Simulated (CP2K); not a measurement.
# NEXAFS of sulfuryl fluoride from linear-response TDDFT, part 3 of 3

Wanted: line positions and strengths at the S L₂,₃ and F K edges of sulfuryl fluoride.

CP2K 2026.2; core excitations of sulfuryl fluoride by linear-response TDDFT with core-valence separation.

So far. Step 8 (Another functional, F K edge): Against PBEh(45%) in aug-cc-pVTZ, the leading line moves by -9.00 eV, to 672.98 eV; the strength of F4's goes from 0.0398 to 0.0295. The next line of F4 over the strength cut lies 2.12 eV higher, against 3.58. Step 9 (GW2X on another functional, S L₂,₃ edge): The lowest line over the strength cut lies at 172.56 eV, against 168.49 eV (PBEh(45%), aug-cc-pVTZ).

## Step 10: GW2X on another functional, F K edge

Level of this step: core excitations by linear-response TDDFT with core-valence separation, all-electron GAPW, PBE0, GW2X correction of the core level (CP2K).

Changed: functional from PBEh(45%) to PBE0 and GW2X switched on. The orbitals of the earlier run with this functional and basis are copied in, so most of the SCF is skipped.

Input file run.inp:

```
&GLOBAL
  PROJECT mol
  RUN_TYPE ENERGY
  PRINT_LEVEL LOW
  PREFERRED_DIAG_LIBRARY SCALAPACK
&END GLOBAL
&FORCE_EVAL
  &DFT
    BASIS_SET_FILE_NAME EMSL_BASIS_SETS
    POTENTIAL_FILE_NAME POTENTIAL
    AUTO_BASIS RI_XAS MEDIUM
    CHARGE 0
    &MGRID
      CUTOFF 300
      REL_CUTOFF 50
      NGRIDS 5
    &END MGRID
    &QS
      METHOD GAPW
    &END QS
    &POISSON
      PERIODIC NONE
      PSOLVER WAVELET
    &END POISSON
    &SCF
      SCF_GUESS RESTART
      EPS_SCF 1.0E-07
      MAX_SCF 60
    &END SCF
    &XC
      &XC_FUNCTIONAL
        &HYB_GGA_XC_PBEH
        &END HYB_GGA_XC_PBEH
      &END XC_FUNCTIONAL
      &HF
        FRACTION 0.25
        &MEMORY
          MAX_MEMORY 3000
        &END MEMORY
      &END HF
    &END XC
    &XAS_TDP
      &DONOR_STATES
        DEFINE_EXCITED BY_INDEX
        ATOM_LIST 4
        STATE_TYPES 1s
        N_SEARCH 9
        LOCALIZE
      &END DONOR_STATES
      TAMM_DANCOFF T
      N_EXCITED 30
      GRID F 150 200
      &KERNEL
        RI_REGION 3
        &XC_FUNCTIONAL
          &HYB_GGA_XC_PBEH
          &END HYB_GGA_XC_PBEH
        &END XC_FUNCTIONAL
        &EXACT_EXCHANGE
          FRACTION 0.25
        &END EXACT_EXCHANGE
      &END KERNEL
      &GW2X
      &END GW2X
    &END XAS_TDP
    &LOCALIZE
    &END LOCALIZE
  &END DFT
  &SUBSYS
    &CELL
      ABC 11 11 11
      PERIODIC NONE
    &END CELL
    &TOPOLOGY
      &CENTER_COORDINATES
      &END CENTER_COORDINATES
    &END TOPOLOGY
    &COORD
      O    -0.233557   -1.107589   -0.982988
      S    -0.057993   -0.143995    0.046051
      O    -0.323162   -0.358264    1.427543
      F    -0.782573    1.182343   -0.399191
      F     1.397284    0.427505   -0.091415
    &END COORD
    &KIND O
      BASIS_SET aug-cc-pVTZ
      POTENTIAL ALL
    &END KIND
    &KIND S
      BASIS_SET aug-cc-pVTZ
      POTENTIAL ALL
    &END KIND
    &KIND F
      BASIS_SET aug-cc-pVTZ
      POTENTIAL ALL
    &END KIND
  &END SUBSYS
&END FORCE_EVAL
```

Command:

```bash
$ OMP_NUM_THREADS=2 cp2k.psmp -i run.inp -o run.out
```

Numbers of over 12 decimals in the logs are rounded to 6 here.

The program printed:

```text
 [... SCF ...]
 Total energy:                                              -747.974090
 [...]
  # Start of calculations for donor state of type 1s for atom   4 of kind F
    The following localized MO(s) have been associated with the donor state(s)
    based on the overlap with the components of a minimal STO basis:
                                             Spin   MO index     overlap(sum)
                                                1          3          0.99909
[...]
4                        0.000060
      Final GW2X shift for this donor MO (eV):  14.976100
    Calculations done:
    First singlet XAS excitation energy (eV):                687.955074
    Ionization potentials for XPS (GW2X):                    691.775615
  !===========================================================================!
  !     End of TDDFPT driven X-rays absorption spectroscopy calculations      !
  !===========================================================================!
 ENERGY| Total FORCE_EVAL ( QS ) energy [hartree]           -746.194992
```

Wall time 46 s (2 threads of Arm Neoverse V1, shared host); peak memory 3.3 GiB; 82 s of CPU time.

The closing ENERGY line (-746.195 Ha) differs from the SCF total energy (-747.974 Ha); it is printed after the GW2X step and isn't used here.

Against PBEh(45%) in aug-cc-pVTZ, the leading line moves by +5.98 eV, to 687.96 eV. The next line of F4 over the strength cut lies 2.12 eV higher, against 3.58.

```csv
atom,GW2X shift (eV),core ionisation energy (eV),leading line (eV),term value (eV)
F4,14.98,691.78,687.96,3.82
```

## Step 11: Another basis, S L₂,₃ edge

Changed: basis from aug-cc-pVTZ to 6-31G*.

Input file run.inp:

```
&GLOBAL
  PROJECT mol
  RUN_TYPE ENERGY
  PRINT_LEVEL LOW
  PREFERRED_DIAG_LIBRARY SCALAPACK
&END GLOBAL
&FORCE_EVAL
  &DFT
    BASIS_SET_FILE_NAME EMSL_BASIS_SETS
    POTENTIAL_FILE_NAME POTENTIAL
    AUTO_BASIS RI_XAS MEDIUM
    CHARGE 0
    &MGRID
      CUTOFF 300
      REL_CUTOFF 50
      NGRIDS 5
    &END MGRID
    &QS
      METHOD GAPW
    &END QS
    &POISSON
      PERIODIC NONE
      PSOLVER WAVELET
    &END POISSON
    &SCF
      SCF_GUESS ATOMIC
      EPS_SCF 1.0E-07
      MAX_SCF 60
    &END SCF
    &RELATIVISTIC
      METHOD ZORA
      ZORA_TYPE MP
      TRANSFORMATION ATOM
    &END RELATIVISTIC
    &XC
      &XC_FUNCTIONAL
        &HYB_GGA_XC_PBEH
          _BETA 0.45
        &END HYB_GGA_XC_PBEH
      &END XC_FUNCTIONAL
      &HF
        FRACTION 0.45
        &MEMORY
          MAX_MEMORY 3000
        &END MEMORY
      &END HF
    &END XC
    &XAS_TDP
      &DONOR_STATES
        DEFINE_EXCITED BY_INDEX
        ATOM_LIST 2
        STATE_TYPES 2p
        N_SEARCH 9
        LOCALIZE
      &END DONOR_STATES
      TAMM_DANCOFF T
      N_EXCITED 16
      EXCITATIONS RCS_SINGLET
      EXCITATIONS RCS_TRIPLET
      SOC
      GRID S 150 200
      &KERNEL
        RI_REGION 3
        &XC_FUNCTIONAL
          &HYB_GGA_XC_PBEH
            _BETA 0.45
          &END HYB_GGA_XC_PBEH
        &END XC_FUNCTIONAL
        &EXACT_EXCHANGE
          FRACTION 0.45
        &END EXACT_EXCHANGE
      &END KERNEL
    &END XAS_TDP
    &LOCALIZE
    &END LOCALIZE
  &END DFT
  &SUBSYS
    &CELL
      ABC 11 11 11
      PERIODIC NONE
    &END CELL
    &TOPOLOGY
      &CENTER_COORDINATES
      &END CENTER_COORDINATES
    &END TOPOLOGY
    &COORD
      O    -0.233557   -1.107589   -0.982988
      S    -0.057993   -0.143995    0.046051
      O    -0.323162   -0.358264    1.427543
      F    -0.782573    1.182343   -0.399191
      F     1.397284    0.427505   -0.091415
    &END COORD
    &KIND O
      BASIS_SET 6-31G*
      POTENTIAL ALL
    &END KIND
    &KIND S
      BASIS_SET 6-31G*
      POTENTIAL ALL
    &END KIND
    &KIND F
      BASIS_SET 6-31G*
      POTENTIAL ALL
    &END KIND
  &END SUBSYS
&END FORCE_EVAL
```

The program printed:

```text
 [... SCF ...]
 Total energy:                                              -749.700807
 [...]
  # Start of calculations for donor state of type 2p for atom   2 of kind S
    The following localized MO(s) have been associated with the donor state(s)
    based on the overlap with the components of a minimal STO basis:
                                             Spin   MO index     overlap(sum)
                                                1          7          1.49862
[...]
1         9      1.000
    Calculations done:
    First singlet XAS excitation energy (eV):                170.636331
    First triplet XAS excitation energy (eV):                170.010797
    First SOC XAS excitation energy (eV):                    169.678777
  !===========================================================================!
  !     End of TDDFPT driven X-rays absorption spectroscopy calculations      !
  !===========================================================================!
 ENERGY| Total FORCE_EVAL ( QS ) energy [hartree]           -749.700807
```

Wall time 21 s (2 threads); peak memory 1 GiB.

The lowest line over the strength cut lies at 170.01 eV, against 168.49 eV (PBEh(45%), aug-cc-pVTZ).

```csv
atom,energy (eV),states,"strength, one atom"
S2 (bonded to 2 F and 2 O),170.01,1,0.0032
,170.03,1,0.0069
,170.11,1,0.0064
,170.18,2,0.0012
```

## Step 12: The S L₂,₃ edge level by level

```csv
level,exact exchange (%),S2 (eV)
PBE0,25,165.2
PBEh(45%),45,168.8
PBE0 + GW2X,25,172.6
PBEh(45%) + GW2X,45,171.0
```

First maxima of the broadened partial spectra.

## Step 13: The F K edge level by level

```csv
level,exact exchange (%),F4 (eV)
PBE0,25,672.98
PBEh(45%),45,681.98
PBE0 + GW2X,25,687.96
PBEh(45%) + GW2X,45,685.95
```

Leading lines.

## Step 14: Results

| Item | Value |
| --- | --- |
| F 1s ionisation energy, PBEh(45%) + GW2X | F4 692.10 eV |
| S L₂,₃ edge, leading lines, PBEh(45%) + GW2X | S2 170.97 eV |
| F K edge, leading lines, PBEh(45%) + GW2X | F4 685.95 eV |

**Reading.** With GW2X the ionisation energy of F4 follows the functional less (691.78 and 692.10 eV) than the term value does (3.82 and 6.15 eV). At the F K edge the leading line of F4 moves from 673.0 eV (PBE0) to 682.0 eV (PBEh(45%)); with GW2X it lies at 688.0 eV (PBE0) and 686.0 eV (PBEh(45%)). Lines are vertical, at one geometry, with no vibrational structure. GW2X ionisation energies and lines can be off by 1 to 2 eV either way, and a good line position may hide errors that cancel. Rydberg lines, and the discretised continuum above threshold, depend on the basis and the box.

[Banner, clock and machine lines of the logs are left out without a mark of their own.]

[Logs are printed without paths, hosts, clocks, repeated set-up lines and the standing remarks that a program may print on its own settings, such as how far it seeks lower states.]

[Hosts, paths, dates, database ids (printed as entryN), source tags and the programs' standing remarks are cut or masked in the printed files.]
